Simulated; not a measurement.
## Pt(111) / 1 layer Pd(111) / Pt(111): conductance against the energy step

Wanted: the least effort in the energy step that serves for the transmission of Pt(111) / 1 layer Pd(111) / Pt(111).

Program: an electronic-structure code. Level of theory: plane-wave DFT, PBE, PAW files; ballistic transport by layer matching (Landauer), zero bias. Results are calculated unless marked as measured.

**1. The starting structure**

The cell holds 9 atoms: 8 Pt and 1 Pd. Cell: a = 2.773 Å, b = 2.773 Å, c = 20.323 Å, α = 90.0°, β = 90.0°, γ = 120.0°. It derives from Pt and Pd. Regions: lead, 8 atoms (8 Pt); films, 1 atom (1 Pd). The structure is stacked along c, and the current runs across the ab planes.

Coordinates:

```cif
data_structure
_symmetry_space_group_name_H-M 'P 1'
_symmetry_Int_Tables_number 1
_cell_length_a 2.7731
_cell_length_b 2.7731
_cell_length_c 20.3233
_cell_angle_alpha 90.000
_cell_angle_beta 90.000
_cell_angle_gamma 120.000
_cell_volume 135.35
loop_
_atom_site_label
_atom_site_type_symbol
_atom_site_fract_x
_atom_site_fract_y
_atom_site_fract_z
_atom_site_occupancy
Pt1 Pt 0.00000 0.00000 0.05571 1
Pt2 Pt 0.33333 0.66667 0.16712 1
Pt3 Pt 0.66667 0.33333 0.27853 1
Pt4 Pt 0.00000 0.00000 0.38994 1
Pd5 Pd 0.33333 0.66667 0.50000 1
Pt6 Pt 0.66667 0.33333 0.61006 1
Pt7 Pt 0.00000 0.00000 0.72147 1
Pt8 Pt 0.33333 0.66667 0.83288 1
Pt9 Pt 0.66667 0.33333 0.94429 1
```

**2. Rung 1**

This rung of a ladder sets the energy step to 0.038 eV. Energies from -0.27 to 0.27 eV in steps of 0.038 eV cover the slope of the Fermi function at 300 K, so the program can form a conductance.

Input file input.yaml:

```yaml
crystal:
  lattice:
    - [2.7731313745, 0.0, 0.0]
    - [-1.3865656872, 2.4016022183, 0.0]
    - [0.0, 0.0, 20.3232959619]
  atoms:
    - { symbol: Pt, position: [0.0, 0.0, 0.0557058336] }
    - { symbol: Pt, position: [0.3333333333, 0.6666666667, 0.1671175008] }
    - { symbol: Pt, position: [0.6666666667, 0.3333333333, 0.2785291679] }
    - { symbol: Pt, position: [0.0, 0.0, 0.3899408351] }
    - { symbol: Pd, position: [0.3333333333, 0.6666666667, 0.5] }
    - { symbol: Pt, position: [0.6666666667, 0.3333333333, 0.6100591649] }
    - { symbol: Pt, position: [0.0, 0.0, 0.7214708321] }
    - { symbol: Pt, position: [0.3333333333, 0.6666666667, 0.8328824992] }
    - { symbol: Pt, position: [0.6666666667, 0.3333333333, 0.9442941664] }
kpoints:
  mp_grid: { grid: [13, 13, 2] }
hamiltonian:
  xc: pbe
scf:
  occupations: { method: fermi_dirac, width: 0.1 }
output:
  transmission:
    leads: [[0, 1]]
    kmesh: [20, 20]
    e_range: [-0.27, 0.27]
    de: 0.038
```

Run with:

```sh
> dft run input.yaml --threads 4 --pin off --max-ram 8192MiB --backend cpu --events-out ev --progress --plain --runs-dir out
```

Numbers of over 12 decimals in the logs are rounded to 6 here.

The program printed:

```text
Engine: dft, x86_64-unknown-linux-gnu
Pseudopotentials: kind: paw
Pseudopotential: Pt, paw, valence charge 18, recommended cutoff 420 eV (normal), Pt.paw
Pseudopotential: Pd, paw, valence charge 18, recommended cutoff 420 eV (normal), Pd.paw
Functional definition: PBE
  parameter kappa = 0.804
  parameter beta = 0.066725
  exchange = pbe_x(kappa = kappa, mu = beta*pi^2/3)
  correlation = pbe_c(beta = beta)
Crystal: 9 atoms, lattice volume = 135.352 Å³
Basis set: ecut = 420 eV, 2647 PW (Γ)
Bands: 98, of which v1, the nominal top of the filled ones, is band 81 counted from 1 (80 counted from 0)
Symmetry: 12 space group operations
Space group: P-3m1 (ITA 164), of the structure as read, at distance tolerance 5.1e-5 Å
k-points: 42 of 338
Non-local potential: Pt, projectors of the file, l = 0: 3, l = 1: 2, l = 2: 2, l = 3: 1
Non-local potential: Pd, projectors of the file, l = 0: 2, l = 1: 2, l = 2: 2, l = 3: 1
PAW form: soft (Blöchl's): semilocal exchange-correlation on the pseudo side does not see the compensation charge
PAW one-centre angular grid: Pt, 590 points (default); XC on 64 Gauss nodes
PAW one-centre angular grid: Pd, 590 points (default); XC on 64 Gauss nodes
Initial density: superposition of atomic densities (neutral atoms: chi_scale 0, normalization atom), corrected by the library's trained network
Initial wavefunctions: pseudopotential atomic-orbital guess
Functional: x = pbe(κ = 0.804, μ = 0.219515), c = pbe(β = 0.066725)
SCF iter   1: F=—  HF=-107157.124735 eV  |F-HF|=—  |Δ(HF+E_count)|=         —  Δρ=5.53e-3  dr2=8.44e-1  ethr=1.77e-3  ⟨swp⟩=5.4  Hψ=14086  notcnv=0  defer=135
preconditioner: auto → Kerker (q_TF=auto, 2.811 Å⁻¹)  [metal: Δε(μ)=0.006 eV  Ē_g=9.150 eV  σ=0.100 eV  W_gap=0.01  n_scr=60 (ndim 8)  ℏωp=30.3 eV  f_vac=0.000  D(μ)=16.27/eV (n_scr^D=222)]
SCF iter   2: F=—  HF=-107157.128472 eV  |F-HF|=—  |Δ(HF+E_count)|=   3.74e-3  Δρ=2.72e-3  dr2=2.59e-1  ethr=5.21e-4  ⟨swp⟩=1.1  Hψ=4758  notcnv=0  defer=128
SCF iter   3: F=—  HF=-107157.128906 eV  |F-HF|=—  |Δ(HF+E_count)|=   4.34e-4  Δρ=4.16e-4  dr2=1.43e-2  ethr=1.60e-4  ⟨swp⟩=1.0  Hψ=3886  notcnv=0  defer=128
SCF iter   4: F=—  HF=-107157.128756 eV  |F-HF|=—  |Δ(HF+E_count)|=   1.50e-4  Δρ=1.44e-4  dr2=8.41e-4  ethr=8.83e-6  ⟨swp⟩=1.0  Hψ=3886  notcnv=0  defer=128
SCF iter   5: F=—  HF=-107157.128748 eV  |F-HF|=—  |Δ(HF+E_count)|=   7.31e-6  Δρ=5.56e-5  dr2=3.48e-5  ethr=5.19e-7  ⟨swp⟩=1.0  Hψ=3886  notcnv=0  defer=128
SCF iter   6: F=—  HF=-107157.128737 eV  |F-HF|=—  |Δ(HF+E_count)|=   1.13e-5  Δρ=2.07e-5  dr2=3.18e-6  ethr=2.15e-8  ⟨swp⟩=1.0  Hψ=3886  notcnv=0  defer=128
SCF iter   7: F=—  HF=-107157.128737 eV  |F-HF|=—  |Δ(HF+E_count)|=   3.22e-9  Δρ=5.14e-6  dr2=1.59e-7  ethr=1.96e-9  ⟨swp⟩=1.1  Hψ=3896  notcnv=0  defer=128
SCF iter   8: F=-107157.128737 eV  HF=-107157.128737 eV  |F-HF|=1.03e-8  |Δ(HF+E_count)|=  2.76e-10  Δρ=1.15e-6  dr2=1.14e-8  ethr=6.17e-11  ⟨swp⟩=7.4  Hψ=9616  notcnv=0
SCF 1 converged in 8 iterations: F = -107157.128737 eV  dr2 = 1.14e-8
  greatest PAW one-centre occupation: 1.000 electrons in one spin orbital (limit 2), on the Pt atom at site 5 (counted from 0), in its partial waves of l = 0
transmission: 156 of 1540 steps passed
transmission: 308 of 1540 steps passed
[...]
transmission: 1540 of 1540 steps passed
SCF converged after 8 iterations
Free energy (F): -107157.128737 eV
Harris-Foulkes:  -107157.128737 eV  (|F-HF|=1.03e-8)
Internal energy: -107156.614074 eV  (E = F + TS)
E sigma→0 (E₀):  -107156.871406 eV
Entropy (-TS):   -0.514663 eV (-57.185 meV/atom)
Fermi energy:    23.020943 eV
--- Per-component energies (eV) ---
  E_band       = -1161.454593
  E_kinetic    = 5620.654365
  E_local      = -13440.228770  (includes V_loc(G=0)·N_el)
  E_nonlocal   = 1815.367007
  E_hartree    = 5059.330505
  E_xc         = -2266.156492
  E_vxc        = -2638.815981  (∫ρ·V_xc dr)
  E_paw        = -79382.224633  (= ΣΔE_a)
  E_vpaw       = -2637.096078  (= ΣTr[D̂ρ^β])
  E_aug_tail   = 0.001835  (compensation charges beyond the density's cutoff)
  E_ewald      = -24563.357892
  E_smearing   = -0.514663  (= −TS)
  E_closure    = 0.000000  (closes the sum)
  Σ components = -107157.128737   (vs F -107157.128737, Δ=0.00e0)
--- Band table (eV; the first three rows and the last of 42) ---
  k-point 0: bands = [... 77 lower, 21.4634, 21.4908, 21.4908, 22.0407, 22.1825, 22.1825, 22.2332, 22.2332, ... 13 higher]
  k-point 1: bands = [... 77 lower, 21.4683, 21.4683, 21.7527, 21.7527, 21.7971, 21.7971, 22.6145, 22.6145, ... 13 higher]
  k-point 2: bands = [... 77 lower, 21.4276, 21.5069, 21.5652, 21.8006, 21.8479, 21.9253, 22.3008, 22.5447, ... 13 higher]
  k-point 41: bands = [... 77 lower, 22.7726, 22.8244, 22.8480, 23.0964, 26.6999, 26.8328, 27.7030, 27.7400, ... 13 higher]
--- Transmission ---
  basis      : 61 plane waves across, 35 finite elements along
  points     : 44, standing for a mesh of 20 x 20
  filling    : by the input's occupations and mesh, since the crystals that have channels conduct as metals do. If one of these is a semiconductor, that mesh has misplaced its level
  energies   : 15 from -0.270000 to 0.262000 eV about the Fermi level, 0.038000 eV apart; the leads are filled to 0.000000 eV, and channels, transmission and decay are at -0.004000 eV
  crystal 0  : Pt1, at the sites [0, 1], period 2.2643 Å, over 18.11 Å; its Hamiltonian steps by up to 1.4 meV
    offset         : up to 0.0000 Å between an atom of the period and one for which it stands
    filled         : 6.0 meV over the level at which it is neutral
    channels       : 1.700000e0 a spin
    conductance    : 1.9885e15 S/m² at 300 K; may be off by some 0.0 % by where its bands' edges are placed, 5.9 % from the k-mesh, 0.9 % from the distance to neutral
    slowest decay  : 0.1177 /Å at (0.3500, 0.3000)
  junction   : crystal 0 to crystal 0, 0.70 to 18.76 Å
    transmission   : 1.504266e0 a spin
    conductance    : 1.7396e15 S/m² at 300 K (1.7945e15 on every other point, 1.7527e15 on every other energy)
    error estimate : 0.8 % from the energy spacing and 0.8 % from band edges of the leads and from resonances (wavevectors taken as independent; lower de), 5.7 % from the k-mesh, 0.9 % from the steps of its leads' Hamiltonians or their offsets (lay more layers), 1.0 % from the distance to neutral
    resistance     : 7.1037e-5 Ω µm² beyond half of each lead's own
```

The job ended after 17 s (4 threads of Intel Xeon 6975P-C (Granite Rapids), shared host; peak memory 0.83 GiB).

This step gave:

- free energy: -107157.1287 eV
- energy at zero smearing: -107156.8714 eV
- Fermi energy: 23.02 eV
- cell area: 6.660 Å²
- step of the lead's potential: 1.4 meV
- ballistic conductance of the lead: 1.99e15 S/m²
- estimated errors of the lead's conductance: 0, 5.9, 0.9 % (band edges, k-mesh, distance from neutral)
- lead conductance per cell: 1.709 G₀
- conductance of the junction: 1.74e15 S/m²
- junction conductance per cell: 1.495 G₀
- estimated errors of the junction's conductance: 0.8, 0.8, 5.7, 0.9, 1 % (energy step, band edges, k-mesh, leads' steps, distance from neutral)
- area resistance that the stack adds (contact term taken off, spin by spin): 0.07104 fΩ m²

Per spin. Table of transmission, zone mean by energy, zero at the Fermi level:

| energy (eV) | transmission, zone mean |
| --- | --- |
| -0.270 | 1.78 |
| -0.232 | 1.81 |
| -0.194 | 1.81 |
| -0.156 | 1.85 |
| -0.118 | 1.82 |
| -0.080 | 1.76 |
| -0.042 | 1.56 |
| -0.004 | 1.50 |
| 0.034 | 1.41 |
| 0.072 | 1.33 |
| 0.110 | 1.25 |
| 0.148 | 1.27 |
| 0.186 | 1.11 |
| 0.224 | 1.05 |
| 0.262 | 1.05 |

Per spin. Open channels, zone mean, lead against energy, zero at the Fermi level:

| energy (eV) | open channels, zone mean, lead |
| --- | --- |
| -0.270 | 1.90 |
| -0.232 | 1.93 |
| -0.194 | 2.02 |
| -0.156 | 2.06 |
| -0.118 | 2 |
| -0.080 | 1.96 |
| -0.042 | 1.77 |
| -0.004 | 1.7 |
| 0.034 | 1.60 |
| 0.072 | 1.54 |
| 0.110 | 1.43 |
| 0.148 | 1.45 |
| 0.186 | 1.28 |
| 0.224 | 1.18 |
| 0.262 | 1.21 |

Transmission over k1 and k2. At -0.0040 eV from the Fermi level (the log's summary may quote the solved energy on the other side of it).

Values, 12 rows by 16 columns, each cell a mean:
```
1.31 1.65 1.72 1.69 1.72 1.56 1.55 1.41 2.07 1.04 1.04 0.99 1.85 1.48 1.13 0.89
1.61 1.71 1.99 1.94 1.61 0.98 1.44 1.91 2.05 1.69 1.57 1.19 1.57 0.38 1.04 1.25
1.37 1.70 1.71 1.97 1.89 1.34 0.99 1.77 1.96 1.95 1.49 1.82 1.42 1.39 1.33 1.88
1.69 1.56 0.97 0.99 1.65 1.95 1.37 1.44 1.95 1.57 0.99 0.97 1.69 1.46 1.10 1.00
1.50 1.55 1.73 1.31 1.22 1.29 1.41 1.25 1.80 1.09 1.10 1.18 1.78 1.76 1.49 0.96
1.40 1.94 2.16 1.97 1.96 1.79 1.56 1.90 1.90 1.57 1.79 1.96 1.96 1.95 2.03 1.70
1.17 1.04 1.55 1.88 1.89 1.57 1.21 0.98 1.89 1.49 1.13 1.44 1.57 1.74 1.90 1.36
1.51 1.02 1.36 1.61 1.32 0.98 0.99 1.60 1.80 1.17 1.52 1.75 1.14 1.07 1.15 1.60
1.30 1.55 1.49 1.76 1.53 1.41 1.34 1.89 1.96 1.57 1.22 1.84 1.88 1.58 1.20 1.97
1.61 1.48 0.53 0.47 1.80 1.46 1.69 1.89 1.97 1.74 1.15 0.99 1.97 1.97 1.89 1.64
1.39 1.03 1.24 1.05 1.68 1.05 1.32 1.22 2.34 1.75 1.38 1.19 1.49 1.82 2.09 1.51
1.26 1.09 1.39 1.67 1.38 1.37 1.33 1.05 1.60 1.24 1.63 1.80 1.50 1.61 1.48 1.39
```
Columns: k1 (b1) from -0.5 to 0.45; rows upwards: k2 (b2) from -0.5 to 0.45.

The lead's potential steps by 1.4 meV from period to period, small in itself. The program estimates the junction's conductance to 5.7 % from the k-mesh, 1 % from the leads' distance from neutral and 0.9 % from their steps.

By hand: 1/G − 1/G_lead = 1/1.740 − 1/1.988 = 0.0720 fΩ m² with G in 10¹⁵ S/m².

**3. Rung 2**

This rung of a ladder sets the energy step to 0.026 eV.

input.yaml, as its differences from that of step 2:

```diff
@@ -26,2 +26,2 @@
     e_range: [-0.27, 0.27]
-    de: 0.038
+    de: 0.026
```

The program printed:

```text
[...]
Crystal: 9 atoms, lattice volume = 135.352 Å³
Basis set: ecut = 420 eV, 2647 PW (Γ)
Bands: 98, of which v1, the nominal top of the filled ones, is band 81 counted from 1 (80 counted from 0)
Symmetry: 12 space group operations
[...]
k-points: 42 of 338
[...]
--- Transmission ---
  basis      : 61 plane waves across, 35 finite elements along
  points     : 44, standing for a mesh of 20 x 20
[...]
filled         : 6.0 meV over the level at which it is neutral
    channels       : 1.700000e0 a spin
[...]
slowest decay  : 0.1125 /Å at (0.3500, 0.3000)
  junction   : crystal 0 to crystal 0, 0.70 to 18.76 Å
    transmission   : 1.502565e0 a spin
[...]
resistance     : 7.1983e-5 Ω µm² beyond half of each lead's own
[key lines of the parts left out:]
SCF converged after 8 iterations
Free energy (F): -107157.128737 eV
Fermi energy:    23.020943 eV
```

It took 20 s on 4 threads; peak memory 0.82 GiB; 68 s of CPU time.

Numbers from this step:

| Quantity | Value |
| --- | --- |
| estimated errors of the junction's conductance | 0, 1, 5.7, 0.9, 1 % (energy step, band edges, k-mesh, leads' steps, distance from neutral) |
| area resistance that the stack adds (contact term taken off, spin by spin) | 0.07198 fΩ m² |

The conductance of the junction is 1.7e15 S/m², 0.0057 % under the 1.7e15 S/m² of the last finished run, within the error estimates, leads' steps apart, of 5.7 and 5.7 %.

**4. Rung 3**

This rung of a ladder sets the energy step to 0.013 eV.

input.yaml, as its differences from that of step 3:

```diff
@@ -26,2 +26,2 @@
     e_range: [-0.27, 0.27]
-    de: 0.026
+    de: 0.013
```

The program printed:

```text
[...]
Crystal: 9 atoms, lattice volume = 135.352 Å³
Basis set: ecut = 420 eV, 2647 PW (Γ)
Bands: 98, of which v1, the nominal top of the filled ones, is band 81 counted from 1 (80 counted from 0)
Symmetry: 12 space group operations
[...]
k-points: 42 of 338
[...]
--- Transmission ---
  basis      : 61 plane waves across, 35 finite elements along
  points     : 44, standing for a mesh of 20 x 20
[...]
filled         : 5.8 meV over the level at which it is neutral
    channels       : 1.692500e0 a spin
[...]
slowest decay  : 0.1235 /Å at (0.3500, 0.3000)
  junction   : crystal 0 to crystal 0, 0.70 to 18.76 Å
    transmission   : 1.495923e0 a spin
[...]
resistance     : 7.1971e-5 Ω µm² beyond half of each lead's own
[key lines of the parts left out:]
SCF converged after 8 iterations
Free energy (F): -107157.128737 eV
Fermi energy:    23.020943 eV
```

It took 25 s on 4 threads; peak memory 0.81 GiB.

Numbers from this step:

```
estimated errors of the junction's conductance                             : 0, 0, 5.7, 1, 1 % (energy step, band edges, k-mesh, leads' steps, distance from neutral)
area resistance that the stack adds (contact term taken off, spin by spin) : 0.07197 fΩ m²
```

Per spin. Transmission, zone mean against energy, zero at the Fermi level:

energy (eV), transmission, zone mean and a bar from the least value:
```
   -0.270       1.78 ###########################
   -0.257       1.78 ###########################
   -0.231       1.81 ############################
   -0.218       1.80 ############################
   -0.192       1.82 ############################
   -0.179       1.78 ###########################
   -0.166       1.82 ############################
   -0.140       1.86 ##############################
   -0.127       1.85 ##############################
   -0.101       1.84 #############################
   -0.088       1.77 ###########################
   -0.062       1.67 ########################
   -0.049       1.58 ####################
   -0.036       1.54 ###################
   -0.010       1.50 #################
    0.003       1.50 #################
    0.029       1.41 ##############
    0.042       1.40 ##############
    0.055       1.34 ############
    0.081       1.31 ###########
    0.094       1.31 ###########
    0.120       1.27 #########
    0.133       1.27 #########
    0.159       1.24 ########
    0.172       1.12 ####
    0.185       1.11 ####
    0.211       1.08 ###
    0.224       1.05 ##
    0.250       1.00 
    0.263       1.04 #
```

The conductance of the junction is 1.7e15 S/m², 0 % under the 1.7e15 S/m² of the last finished run, within the error estimates, leads' steps apart, of 5.7 and 5.7 %.

**5. Rung 4**

This rung of a ladder sets the energy step to 0.0065 eV.

input.yaml, as its differences from that of step 4:

```diff
@@ -26,2 +26,2 @@
     e_range: [-0.27, 0.27]
-    de: 0.013
+    de: 0.0065
```

The program printed:

```text
[...]
Crystal: 9 atoms, lattice volume = 135.352 Å³
Basis set: ecut = 420 eV, 2647 PW (Γ)
Bands: 98, of which v1, the nominal top of the filled ones, is band 81 counted from 1 (80 counted from 0)
Symmetry: 12 space group operations
[...]
k-points: 42 of 338
[...]
--- Transmission ---
  basis      : 61 plane waves across, 35 finite elements along
  points     : 44, standing for a mesh of 20 x 20
[...]
filled         : 5.8 meV over the level at which it is neutral
    channels       : 1.692500e0 a spin
[...]
slowest decay  : 0.1235 /Å at (0.3500, 0.3000)
  junction   : crystal 0 to crystal 0, 0.70 to 18.76 Å
    transmission   : 1.495923e0 a spin
[...]
resistance     : 7.1998e-5 Ω µm² beyond half of each lead's own
[key lines of the parts left out:]
SCF converged after 8 iterations
Free energy (F): -107157.128737 eV
Fermi energy:    23.020943 eV
```

Elapsed: 40 s, on 4 threads; peak memory 0.83 GiB.

Numbers from this step:

| Property | Result |
| --- | --- |
| area resistance that the stack adds (contact term taken off, spin by spin) | 0.07200 fΩ m² |

Per spin. Transmission, zone mean against energy, zero at the Fermi level:

| energy (eV) | transmission, zone mean |
| --- | --- |
| -0.270 | 1.78 |
| -0.251 | 1.78 |
| -0.231 | 1.81 |
| -0.211 | 1.80 |
| -0.199 | 1.80 |
| -0.179 | 1.78 |
| -0.160 | 1.84 |
| -0.140 | 1.86 |
| -0.120 | 1.83 |
| -0.101 | 1.84 |
| -0.082 | 1.76 |
| -0.069 | 1.68 |
| -0.049 | 1.58 |
| -0.029 | 1.55 |
| -0.010 | 1.50 |
| 0.003 | 1.50 |
| 0.009 | 1.47 |
| 0.029 | 1.41 |
| 0.049 | 1.37 |
| 0.068 | 1.33 |
| 0.081 | 1.31 |
| 0.101 | 1.30 |
| 0.120 | 1.27 |
| 0.140 | 1.26 |
| 0.159 | 1.24 |
| 0.178 | 1.11 |
| 0.198 | 1.12 |
| 0.211 | 1.08 |
| 0.231 | 1.04 |
| 0.250 | 1.00 |
| 0.270 | 0.993 |

The conductance of the junction is 1.7e15 S/m², 0.0057 % under the 1.7e15 S/m² of the last finished run, within the error estimates, leads' steps apart, of 5.7 and 5.7 %.

**6. Cost and result by level**

Times are for 4 threads of Intel Xeon 6975P-C (Granite Rapids), shared host. The series side by side:

| no. | rung (eV) | conductance of the junction (S/m²) | area resistance that the stack adds (contact term taken off, spin by spin) (fΩ m²) | time | memory (GiB) |
| --- | --- | --- | --- | --- | --- |
| 1 | 0.0065 | 1.74e15 | 0.07200 | 40 s | 0.83 |
| 2 | 0.013 | 1.74e15 | 0.07197 | 25 s | 0.81 |
| 3 | 0.026 | 1.74e15 | 0.07198 | 20 s | 0.82 |
| 4 | 0.038 | 1.74e15 | 0.07104 | 17 s | 0.83 |

The runs together. Transmission, zone mean against energy, zero at the Fermi level:

| energy (eV) | 0.0065 | 0.013 | 0.026 | 0.038 |
| --- | --- | --- | --- | --- |
| -0.25050 | 1.78 | 1.77 | 1.76 | 1.79 |
| -0.22450 | 1.81 | 1.80 | 1.79 | 1.81 |
| -0.19850 | 1.80 | 1.81 | 1.81 | 1.81 |
| -0.17250 | 1.78 | 1.80 | 1.82 | 1.83 |
| -0.15300 | 1.84 | 1.84 | 1.84 | 1.85 |
| -0.14000 | 1.86 | 1.86 | 1.86 | 1.84 |
| -0.12700 | 1.85 | 1.85 | 1.85 | 1.83 |
| -0.10100 | 1.84 | 1.84 | 1.81 | 1.80 |
| -0.07500 | 1.74 | 1.74 | 1.72 | 1.73 |
| -0.04900 | 1.58 | 1.58 | 1.61 | 1.60 |
| -0.02300 | 1.57 | 1.57 | 1.52 | 1.53 |
| 0.00300 | 1.50 | 1.50 | 1.48 | 1.49 |
| 0.02250 | 1.42 | 1.43 | 1.44 | 1.44 |
| 0.04850 | 1.37 | 1.37 | 1.38 | 1.38 |
| 0.07450 | 1.33 | 1.32 | 1.33 | 1.32 |
| 0.10050 | 1.30 | 1.28 | 1.30 | 1.27 |
| 0.12650 | 1.27 | 1.27 | 1.27 | 1.26 |
| 0.15250 | 1.25 | 1.25 | 1.23 | 1.25 |
| 0.17200 | 1.12 | 1.12 | 1.12 | 1.17 |
| 0.19800 | 1.12 | 1.12 | 1.12 | 1.10 |
| 0.22400 | 1.05 | 1.05 | 1.05 | 1.05 |
| 0.25000 | 1.00 | 1.00 | 1.00 | 1.05 |

**7. Outcome**

| Property | Result |
| --- | --- |
| conductance, energy step 0.038 | 1.740×10¹⁵ S/m² |
| conductance, energy step 0.026 | 1.740×10¹⁵ S/m² |
| conductance, energy step 0.013 | 1.740×10¹⁵ S/m² |
| conductance, energy step 0.0065 | 1.739×10¹⁵ S/m² |

What this shows: Over the ladder the conductance spans 0.011 %. Distance from the last rung (0.0065, 40 s): 0.038: 0.011 % in 17 s; 0.026: 0.0057 % in 20 s; 0.013: 0.0057 % in 25 s. From 0.038 on, every rung lies within 2 % of the last, at 42 % of its time. The area resistance, a difference of two terms and so more sensitive, spans 0.0710 to 0.0720 fΩ m² over the rungs at advised settings. The last rung is a reference, not a proven limit, and errors from the settings that all rungs share don't show in this ladder. Spin-orbit coupling is left out, which matters for Pt. Pd(111) is stretched by 0.82 % in plane to fit Pt(111).

[Logs are printed without paths, hosts, clocks, repeated set-up lines and the standing remarks that a program may print on its own settings, such as how far it seeks lower states.]

[Hosts, paths, dates, database ids (printed as entryN), source tags and the programs' standing remarks are cut or masked in the printed files.]
